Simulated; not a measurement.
# AlPt3N (built on the sites of a database entry of InNi3N): following an unstable mode

Wanted: the energy along a soft mode of AlPt3N (built on the sites of a database entry of InNi3N) and the structure at the end.

Calculated with an electronic-structure code; DFT RPBE, scalar-relativistic, plane waves, PAW.

Most raw output is cut from this account.

The structure was built from a prototype and need not be the compound's stable phase.

### Step 1. Starting point

The structure is cubic, space group Pm-3m (No. 221). The conventional cell has a = 4.209 Å, b = 4.209 Å, c = 4.209 Å, α = 90.00°, β = 90.00°, γ = 90.00°. Al has 12 Pt at 2.98 Å nearest. Nearest to Pt lie 2 N at 2.10 Å. Nearest to N lie 6 Pt at 2.10 Å. Farther neighbours and most contacts between anions are not listed.

Structure file:

```cif
data_structure
_symmetry_space_group_name_H-M 'P 1'
_symmetry_Int_Tables_number 1
_cell_length_a 4.2086
_cell_length_b 4.2086
_cell_length_c 4.2086
_cell_angle_alpha 90.000
_cell_angle_beta 90.000
_cell_angle_gamma 90.000
_cell_volume 74.55
loop_
_atom_site_label
_atom_site_type_symbol
_atom_site_fract_x
_atom_site_fract_y
_atom_site_fract_z
_atom_site_occupancy
Al1 Al 0.00000 0.00000 0.00000 1
Pt2 Pt 0.50000 0.50000 0.00000 1
Pt3 Pt 0.50000 0.00000 0.50000 1
Pt4 Pt 0.00000 0.50000 0.50000 1
N5 N 0.50000 0.50000 0.50000 1
```

### Step 2. Response at finite wavevector

The cell comes from relaxations at this level that are not shown. Stability and thermal properties need the whole zone. Linear response on a 4×4×4 q mesh gives force constants as far as a supercell of that size would.

File input.yaml:

```yaml
crystal:
  lattice:
    - [4.2086436197, 0.0, 0.0]
    - [0.0, 4.2086436197, 0.0]
    - [0.0, 0.0, 4.2086436197]
  atoms:
    - { symbol: Al, position: [0.0, 0.0, 0.0] }
    - { symbol: Pt, position: [0.5, 0.5, 0.0] }
    - { symbol: Pt, position: [0.5, 0.0, 0.5] }
    - { symbol: Pt, position: [0.0, 0.5, 0.5] }
    - { symbol: "N", position: [0.5, 0.5, 0.5] }
kpoints:
  mp_grid: { grid: [8, 8, 8] }
hamiltonian:
  xc: rpbe
scf:
  occupations: { method: methfessel_paxton, width: 0.2 }
output:
  eigenvalues: true
phonons:
  method: dfpt
  qmesh: [4, 4, 4]
  temperatures: { t_max: 1000, t_step: 50 }
  qpath:
    path:
      - [[0.0, 0.0, 0.0], [0.0, 0.5, 0.0], [0.5, 0.5, 0.0], [0.0, 0.0, 0.0], [0.5, 0.5, 0.5], [0.0, 0.5, 0.0]]
      - [[0.5, 0.5, 0.5], [0.5, 0.5, 0.0]]
    npoints: 10
```

Run with:

```console
$ dft run input.yaml --threads 8 --pin off --max-ram 14336MiB --backend cpu --events-out ev --progress --plain --runs-dir out
```

The job ended after 8.5 min (8 threads of Arm Neoverse V2, shared host; peak memory 3.2 GiB).

Numbers from this step:

```
volume per atom                                         : 14.91 Å³
gap on the k-mesh                                       : 0 eV
sum-rule residual before enforcement                    : 5.60e-5 eV/Å²
lowest frequency on the path                            : -139.7 cm⁻¹
point group                                             : m-3m
highest frequency on the path or at a solved wavevector : 513.3 cm⁻¹
highest optical mode at the zone centre (no LO-TO term) : 271.2 cm⁻¹
lowest optical zone-centre mode                         : -139.7 cm⁻¹
lowest mode on the q mesh (acoustic modes at Γ apart)   : -139.7 cm⁻¹
```

Frequencies (cm⁻¹) solved at each irreducible wavevector; negative means imaginary. Frequencies by wavevector, by row:

| q in reciprocal lattice units | star | mode 1 | mode 2 | mode 3 | mode 4 | mode 13 | mode 14 | mode 15 |
| --- | --- | --- | --- | --- | --- | --- | --- | --- |
| 0 0 0 | 1 | -139.7 | -139.7 | -139.7 | -96.3 | 271.2 | 271.2 | 271.2 |
| 0 0 0.25 | 6 | -126.5 | -126.5 | -86.1 | -86.1 | 279.7 | 279.7 | 400.6 |
| 0 0 -0.5 | 3 | -105.7 | -105.7 | -83.4 | -69.5 | 290 | 290 | 513.3 |
| 0 0.25 0.25 | 12 | -109.2 | -88.9 | -83.9 | -69.7 | 288.6 | 394.8 | 395.5 |
| 0 0.25 -0.5 | 12 | -93.8 | -81.8 | -67.8 | -65.5 | 299.5 | 385.1 | 503.1 |
| 0 -0.5 -0.5 | 3 | -73.5 | -67.7 | -67.7 | -67.5 | 308 | 492 | 492 |
| 0.25 0.25 0.25 | 8 | -93.1 | -84.5 | -84.5 | -49.8 | 383.5 | 383.5 | 394.7 |
| 0.25 0.25 -0.5 | 12 | -86.8 | -82.3 | -63.3 | -25.8 | 372.7 | 384.4 | 497.7 |
| 0.25 -0.5 -0.5 | 6 | -73 | -73 | -66.7 | 32.3 | 380.6 | 492.8 | 492.8 |
| -0.5 -0.5 -0.5 | 1 | -65.7 | -65.7 | -65.7 | -27.9 | 489.4 | 489.4 | 489.4 |

Interpolated from a 4×4×4 q mesh. Phonon branches along the path, in cm⁻¹:

| point | branch 1 | branch 2 | branch 3 | branch 4 | branch 12 | branch 13 | branch 14 | branch 15 |
| --- | --- | --- | --- | --- | --- | --- | --- | --- |
| Γ | -140 | -140 | -140 | -96 | 62 | 271 | 271 | 271 |
| halfway | -126 | -126 | -86 | -86 | 125 | 280 | 280 | 401 |
| X | -106 | -106 | -83 | -70 | 159 | 290 | 290 | 513 |
| halfway | -94 | -82 | -68 | -66 | 159 | 300 | 385 | 503 |
| M | -74 | -68 | -68 | -68 | 162 | 308 | 492 | 492 |
| halfway | -109 | -89 | -84 | -70 | 142 | 289 | 395 | 396 |
| Γ | -140 | -140 | -140 | -96 | 62 | 271 | 271 | 271 |
| halfway | -93 | -84 | -84 | -50 | 156 | 384 | 384 | 395 |
| R | -66 | -66 | -66 | -28 | 190 | 489 | 489 | 489 |
| halfway | -87 | -82 | -63 | -26 | 166 | 373 | 384 | 498 |
| X | -106 | -106 | -83 | -70 | 159 | 290 | 290 | 513 |
| jump to R | -66 | -66 | -66 | -28 | 190 | 489 | 489 | 489 |
| halfway | -73 | -73 | -67 | 32 | 177 | 381 | 493 | 493 |
| M | -74 | -68 | -68 | -68 | 162 | 308 | 492 | 492 |

Symmetry leaves 10 wavevectors to solve. The lowest mode among them, the acoustic zeros apart, lies at Γ and is imaginary, 139.7i cm⁻¹, so the energy falls along it.

### Step 3. The mode frozen in, largest atomic shift 0 Å

The mode followed lies at Γ with frequency 139.7i cm⁻¹ and is 3-fold degenerate, the softest among the wavevectors solved. At small amplitude the distorted cell has space group no. 38 by a symmetry search on the positions. The undistorted cell that holds it gives the zero of energy on the same k mesh.

input.yaml, the sections that differ from step 2:

```yaml
output:
  forces: true
  stress: true
  eigenvalues: true
# crystal, kpoints, hamiltonian, scf: as in step 2
# phonons: removed
```

Wall time 0.78 s (8 threads); peak memory 0.46 GiB; 4.3 s of CPU time.

This step gave:

| Quantity | Value |
| --- | --- |
| pressure | -2.79e-4 GPa |
| energy from the undistorted cell | 0 meV/atom |

The run ends at a pressure of 0.00 GPa.

### Step 4. The mode frozen in, largest atomic shift 0.14 Å

The atoms are moved along the unstable eigenvector, the largest shift by 0.14 Å, with the cell fixed.

input.yaml, the sections that differ from step 3:

```yaml
crystal:
  lattice:
    - [4.2086436197, 0.0, 0.0]
    - [0.0, 4.2086436197, 0.0]
    - [0.0, 0.0, 4.2086436197]
  atoms:
    - { symbol: Al, position: [0.0, -0.0208716821, -0.0208716821] }
    - { symbol: Pt, position: [0.5, 0.5043190332, -0.004062498] }
    - { symbol: Pt, position: [0.5, -0.004062498, 0.5043190332] }
    - { symbol: Pt, position: [0.0, 0.5043190332, 0.5043190332] }
    - { symbol: "N", position: [0.5, 0.476478182, 0.476478182] }
# kpoints, hamiltonian, scf, output: as in step 3
```

Run time: 2.7 s. Hardware: 8 threads; peak memory 0.52 GiB; 19 s of CPU time.

This step gave:

- pressure: 0.6902 GPa
- energy from the undistorted cell: -4.918 meV/atom

The energy, extrapolated to zero smearing, is -4.92 meV/atom against the undistorted cell.

The run ends at a pressure of 0.69 GPa, with forces up to 0.37 eV/Å.

### Step 5. Energy along the mode, all amplitudes (two of the runs are shown above)

An imaginary frequency means negative curvature, so the energy should fall and then rise again as anharmonic terms take over.

Numbers from this step:

```yaml
depth_at_the_lowest_point_sampled: 4.918 meV/atom
largest_atomic_shift_at_that_point: 0.14 Å
```

The energy from the parent by largest atomic shift:

| largest atomic shift (Å) | energy from the parent (meV/atom) |
| --- | --- |
| 0.000 | 0 |
| 0.040 | -0.604 |
| 0.080 | -2.18 |
| 0.140 | -4.92 |
| 0.220 | -4.75 |
| 0.320 | 7.72 |

Displacement at unit largest shift by atom:

| atom | x (Å) | y (Å) | z (Å) | size |
| --- | --- | --- | --- | --- |
| Al1 | 0.000 | -0.627 | -0.627 | 0.887 |
| Pt2 | 0.000 | 0.130 | -0.122 | 0.178 |
| Pt3 | 0.000 | -0.122 | 0.130 | 0.178 |
| Pt4 | 0.000 | 0.130 | 0.130 | 0.184 |
| N5 | 0.000 | -0.707 | -0.707 | 1.000 |

The lowest of the steps tried is at 0.14 Å, 4.92 meV/atom below the parent; the bottom of the well need not coincide with a step.

### Step 6. Relaxation from the frozen mode

Starting from the lowest point found, all atoms and the cell are let go, so that strain and other modes of the same symmetry can join in.

Changes to input.yaml since step 4:

```diff
@@ -21 +21,6 @@
   eigenvalues: true
+relax:
+  adjacent_minimum: "off"
+  f_tol: 0.002
+  max_steps: 120
+  cell: { stress_tol: 0.03 }
```

Elapsed: 3.3 min, on 8 threads; peak memory 0.76 GiB.

Step by step (22 of 49):

| step | energy less that of the first step (eV) | largest force component (eV/Å) | pressure (GPa) | volume (Å³) |
| --- | --- | --- | --- | --- |
| 1 | 0.0000 | 0.3173 | 0.69 | 74.55 |
| 3 | -0.0804 | 0.4696 | 2.08 | 75.36 |
| 6 | -0.2330 | 0.2616 | -0.10 | 80.34 |
| 8 | -0.3691 | 0.3879 | 0.53 | 82.48 |
| 10 | -0.4221 | 0.1940 | 0.36 | 81.85 |
| 12 | -0.4360 | 0.0816 | 0.63 | 80.59 |
| 15 | -0.4389 | 0.0025 | 0.01 | 81.03 |
| 17* | -0.5458 | 0.0168 | 1.82 | 81.04 |
| 19 | -0.6640 | 0.1013 | 0.78 | 85.31 |
| 22 | -0.6935 | 0.0661 | 0.40 | 90.97 |
| 24 | -0.6944 | 0.0021 | 0.00 | 90.93 |
| 26* | -0.7263 | 0.0025 | 0.49 | 90.93 |
| 28 | -0.7750 | 0.1811 | 0.01 | 98.14 |
| 31 | -0.8598 | 0.4934 | -0.88 | 106.02 |
| 33 | -0.8534 | 0.6660 | 0.43 | 103.82 |
| 35 | -0.8992 | 0.0265 | -0.12 | 105.76 |
| 38 | -0.8993 | 0.0020 | 0.00 | 105.91 |
| 40 | -1.0496 | 0.0264 | 0.67 | 107.75 |
| 42 | -1.0748 | 0.0388 | 0.00 | 109.71 |
| 44 | -1.0751 | 0.0032 | 0.00 | 109.75 |
| 47 | -1.0814 | 0.0060 | 0.01 | 109.94 |
| 49* | -1.0815 | 0.0014 | -0.01 | 109.95 |

Relaxation steps marked * repeat the geometry before them on a plane-wave basis chosen anew for their cell, so energy and pressure can jump there. Other such steps can lie between the rows shown. Relaxation steps 9, 33, 34, 43 were tried and not accepted.

Forces are held to the 4 operations that the run works with; a distortion that breaks them can't arise in this run.

| cell as run | before | after | change |
| --- | --- | --- | --- |
| a (Å) | 4.209 | 3.877 | -7.9 % |
| b (Å) | 4.209 | 5.857 | +39.2 % |
| c (Å) | 4.209 | 5.857 | +39.2 % |
| α (°) | 90.00 | 55.76 | -38.0 % |
| volume (Å³/atom) | 14.91 | 21.99 | +47.5 % |

The atoms that moved most (Å, as changes of fractional coordinates times the final cell):

| atom | dx | dy | dz | length |
| --- | --- | --- | --- | --- |
| Al1 | 0.000 | -1.658 | -1.658 | 2.344 |
| Pt2 | 0.000 | 0.777 | 0.718 | 1.058 |
| Pt3 | 0.000 | 0.718 | 0.777 | 1.058 |
| N5 | 0.000 | 0.100 | 0.100 | 0.141 |
| Pt4 | 0.000 | 0.063 | 0.063 | 0.089 |

Final coordinates:

```xyz
5
Lattice="3.8766 0.0000 0.0000 0.0000 5.5979 1.7245 0.0000 1.7245 5.5979" Properties=species:S:1:pos:R:3 pbc="T T T"
Al    0.0000   -1.8106   -1.8106
Pt    1.9383    3.5932    1.5652
Pt    1.9383    1.5652    3.5932
Pt    0.0000    3.7557    3.7557
N     1.9383    3.5885    3.5885
```

This step gave:

```
pressure        : -0.005965 GPa
volume per atom : 21.99 Å³
```

The distorted start has space group Amm2; the relaxation ends in Amm2.

### Step 7. The new phase in its own primitive cell

The relaxed structure is symmetrised, reduced to its primitive cell and relaxed tightly, as its phonons need.

File input.yaml:

```yaml
crystal:
  lattice:
    - [3.8765652698, 0.0, 0.0]
    - [0.0, 2.7389008924, 5.1776558692]
    - [0.0, -2.7389008924, 5.1776558692]
  atoms:
    - { symbol: Al, position: [0.0, 0.7527241204, 0.7527241204] }
    - { symbol: Pt, position: [0.5, 0.6140256515, 0.090452075] }
    - { symbol: Pt, position: [0.5, 0.090452075, 0.6140256515] }
    - { symbol: Pt, position: [0.0, 0.5129077317, 0.5129077317] }
    - { symbol: "N", position: [0.5, 0.4900724896, 0.4900724896] }
kpoints:
  mp_grid: { grid: [10, 8, 8] }
hamiltonian:
  xc: rpbe
scf:
  occupations: { method: methfessel_paxton, width: 0.2 }
output:
  forces: true
  stress: true
  eigenvalues: true
relax:
  adjacent_minimum: "off"
  f_tol: 0.001
  max_steps: 60
  cell: { stress_tol: 0.01 }
```

Wall time 29 s (8 threads); peak memory 0.77 GiB; 3.6 min of CPU time.

Little changed from the start: no atom moved by 0.005 Å and no cell edge by 0.1 %.

Numbers from this step:

| Item | Value |
| --- | --- |
| pressure | -4.23e-4 GPa |
| volume per atom | 21.98 Å³ |

The largest force component left is 0.66 meV/Å and the pressure is 0.000 GPa, within the tolerances set. The cell now holds 21.98 Å³/atom.

### Step 8. Modes of the new phase, k-mesh 10×8×8

A relaxed structure may still be a saddle point, so its zone-centre modes are computed. No field response is asked, since the mesh shows no gap.

File input.yaml:

```yaml
crystal:
  lattice:
    - [3.8766188409, 0.0, 0.0]
    - [0.0, 2.737763102, 5.1781627545]
    - [0.0, -2.737763102, 5.1781627545]
  atoms:
    - { symbol: Al, position: [0.0, 0.7527821178, 0.7527821178] }
    - { symbol: Pt, position: [0.5, 0.6138045964, 0.0904772601] }
    - { symbol: Pt, position: [0.5, 0.0904772601, 0.6138045964] }
    - { symbol: Pt, position: [0.0, 0.5130359413, 0.5130359413] }
    - { symbol: "N", position: [0.5, 0.4900821525, 0.4900821525] }
kpoints:
  mp_grid: { grid: [10, 8, 8] }
hamiltonian:
  xc: rpbe
scf:
  occupations: { method: methfessel_paxton, width: 0.2 }
output:
  eigenvalues: true
phonons:
  method: dfpt
```

Elapsed: 2.4 min, on 8 threads; peak memory 2.4 GiB.

Numbers from this step:

```yaml
sum_rule_residual_before_enforcement: 1.33e-4 eV/Å²
point_group: mm2
highest_optical_mode_at_the_zone_centre_no_lo_to_term: 676.1 cm⁻¹
lowest_optical_zone_centre_mode: -26.29 cm⁻¹
```

Patterns of degenerate modes are one choice out of their space. The modes at Γ (shares of kinetic energy by element, %) (negative means imaginary):

| mode | frequency (cm⁻¹) | symmetry | Al % | Pt % | N % |
| --- | --- | --- | --- | --- | --- |
| 1 | -26.3 | B2 | 2 | 96 | 1 |
| 2 | 0.0 | acoustic | 4 | 93 | 2 |
| 3 | 0.0 | acoustic | 4 | 93 | 2 |
| 4 | 0.0 | acoustic | 4 | 93 | 2 |
| 5 | 89.7 | A2 | 0 | 100 | 0 |
| 6 | 89.9 | B1 | 3 | 92 | 5 |
| 7 | 100.9 | A1 | 3 | 97 | 0 |
| 8 | 116.1 | B2 | 3 | 96 | 0 |
| 9 | 185.6 | A1 | 3 | 96 | 1 |
| 10 | 215.2 | B2 | 88 | 11 | 0 |
| 11 | 294.2 | A1 | 89 | 11 | 0 |
| 12 | 314.0 | B1 | 93 | 7 | 0 |
| 13 | 443.2 | B2 | 2 | 3 | 96 |
| 14 | 540.0 | A1 | 1 | 3 | 97 |
| 15 | 676.1 | B1 | 0 | 7 | 93 |

Displacements in mode 1 (-26.3 cm⁻¹), the largest set to 1:
```
Al1  0.00  0.68  0.00
Pt2  0.00 -0.37 -1.00
Pt3  0.00 -0.37  1.00
Pt4  0.00  0.60  0.00
N5   0.00  0.70  0.00
```

Displacements in mode 5 (89.7 cm⁻¹), the largest set to 1:
```
Al1  0.00  0.00  0.00
Pt2  1.00  0.00  0.00
Pt3 -1.00  0.00  0.00
Pt4  0.00  0.00  0.00
N5   0.00  0.00  0.00
```

Before it was imposed, the acoustic sum rule was missed by 1.3e-4 eV/Å². Small misses are needed for a sound result but don't prove that mesh and cutoff are converged. The lowest optical mode is imaginary, 26.3i cm⁻¹, so the energy falls along it.

### Step 9. Outcome

```yaml
unstable_mode_of_the_parent: q = (0, 0, 0), 140i cm⁻¹
depth_at_the_lowest_point_sampled: 4.92 meV/atom
largest_atomic_shift_at_that_point: 0.14 Å
space_group_reached_within_0p01_a: Amm2
energy_gained_over_the_parent_first_relaxation_on_the_mesh_of_the_frozen_mode: 221 meV/atom
volume_per_atom_phase_reached: 22.0 Å³
lowest_optical_zone_centre_mode_phase_reached: -26.3 cm⁻¹
highest_optical_mode_at_the_zone_centre_no_lo_to_term_phase_reached: 676 cm⁻¹
```

Along this mode the structure falls into Amm2, 221 meV/atom below the parent. At the parent's cell the well is 4.918 meV/atom deep on the steps tried, with its lowest point at a shift of 0.14 Å. Relaxing atoms and cell changes the gain by +215.94 meV/atom against the lowest step (energies at zero smearing). Most of the total comes from this relaxation. The new phase still has an imaginary mode at the zone centre of its cell, so it is a saddle point on the way to a lower structure. Of the 6 patterns followed to their end from this parent, this one ends 140 meV/atom above the lowest, Pmma. Each path keeps the symmetry of its pattern, so a lower phase may lie along a pattern not tried. With no gap, or one that is small against the smearing, the frequencies hang on the k mesh and the smearing, most of all near Kohn anomalies. Spin-orbit coupling is left out, which can matter for the heavy elements here. The starting cell was built on a prototype and not taken from a measurement, so the phase need not exist.

[Logs are printed without paths, hosts, clocks, repeated set-up lines and the standing remarks that a program may print on its own settings, such as how far it seeks lower states.]

[Hosts, paths, dates, database ids (printed as entryN), source tags and the programs' standing remarks are cut or masked in the printed files.]
